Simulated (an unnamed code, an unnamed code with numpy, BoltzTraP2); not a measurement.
## NaLiCl2 (invented, alpha-NaFeO2 type): Seebeck coefficient, 900 K against p-type doping, fitted and tested on a withheld row

System: NaLiCl2 (invented, alpha-NaFeO2 type), 1 Li, 1 Na and 2 Cl in the cell, space group R-3m. Cell as run: a = 6.586, b = 6.586, c = 6.586 Å, angles 33.2, 33.2, 33.2°, 4 atoms. From the study “Band extrema and thermoelectric coefficients of NaLiCl2 (invented, alpha-NaFeO2 type)”.

Method: DFT PBEsol, scalar-relativistic, plane waves, PAW (unnamed code). Settings shared by all rows: cutoff 420 eV. Semilocal functionals usually give gaps that are too small, and light masses that are too light along with them. The structure was built on a prototype and is not known to exist; its stability against other structures was not tested.

Boltzmann transport in rigid bands with a constant relaxation time, without phonon drag. Mean of the diagonal.

The table, with one value held back:

```tsv
p-type doping (cm⁻³)	Seebeck coefficient, 900 K (μV/K)
1.000e17	?
1.000e18	895.3
3.000e18	800.7
1.000e19	696.9
3.000e19	602.3
1.000e20	498.7
3.000e20	404.5
1.000e21	302.3
```

What Seebeck coefficient, 900 K should the row at p-type doping = 1.000e17 cm⁻³ hold? Fit a suitable law to the other rows.

**Law.** For a non-degenerate semiconductor the Seebeck coefficient moves by (k/e) ln 10 = 198 μV/K for each decade of carriers, a straight line in log10 n. Only rows with |S| over 200 μV/K (a picked bound, near the onset of degeneracy) and past any maximum of |S| are used. In symbols, S = c0 + c1 log10 n, with Seebeck coefficient, 900 K in μV/K.

**Fit.** Least squares on 7 rows: the means are 19.4901 for log10 n and 600.1 for the value; the sums about the means are Sxx = 7.00091 and Sxy = -1384.97. So c1 = Sxy/Sxx = -197.827 and c0 = 600.1 − c1 × 19.4901 = 4455.77.

```tsv
p-type doping (cm⁻³)	log10 n	computed	fit	computed − fit
1.000e18	18	895.3	894.88	0.42
3.000e18	18.477	800.7	800.52	0.18
1.000e19	19	696.9	697.06	-0.16
3.000e19	19.477	602.3	602.69	-0.39
1.000e20	20	498.7	499.23	-0.53
3.000e20	20.477	404.5	404.87	-0.37
1.000e21	21	302.3	301.40	0.90
```

The slope is -198 μV/K a decade, 100 % of the non-degenerate 198.

**Prediction.** At p-type doping = 1.000e17 cm⁻³, log10 n = 17, so the law predicts 1092.71 μV/K. The computed value is 1093.7 μV/K, 0.99 above the prediction (0.1 % of it). The row lies beyond the fitted rows, so this is an extrapolation. The miss is 2.1 times the rms residual of the fit, 0.48.

Measured cost of this study's runs, whether or not they are used above (unnamed code, PBEsol, NaLiCl2, 4 atoms, cutoff 420 eV), all on 2 threads of Arm Neoverse V2, shared host:

| run | k-mesh | dense mesh | runs | wall time |
| --- | --- | --- | --- | --- |
| SCF | 6×6×6 | – | 1 | 1.1 s |
| cell relaxation | 9×9×9 | – | 2 | 5.4 to 16 s each |
| SCF, dense-mesh levels and bands, from a saved state | 9×9×9 | 18×18×18 | 1 | 14 s |
| SCF and states at listed k-points, from a saved state | 9×9×9 | – | 3 | 3.1 to 6.1 s each |

[Launcher and loader lines and one remark on files are left out of these logs.]

[Logs are printed without paths, hosts, clocks, repeated set-up lines and the standing remarks that a program may print on its own settings, such as how far it seeks lower states.]

[Hosts, paths, dates, database ids (printed as entryN), source tags and the programs' standing remarks are cut or masked in the printed files.]
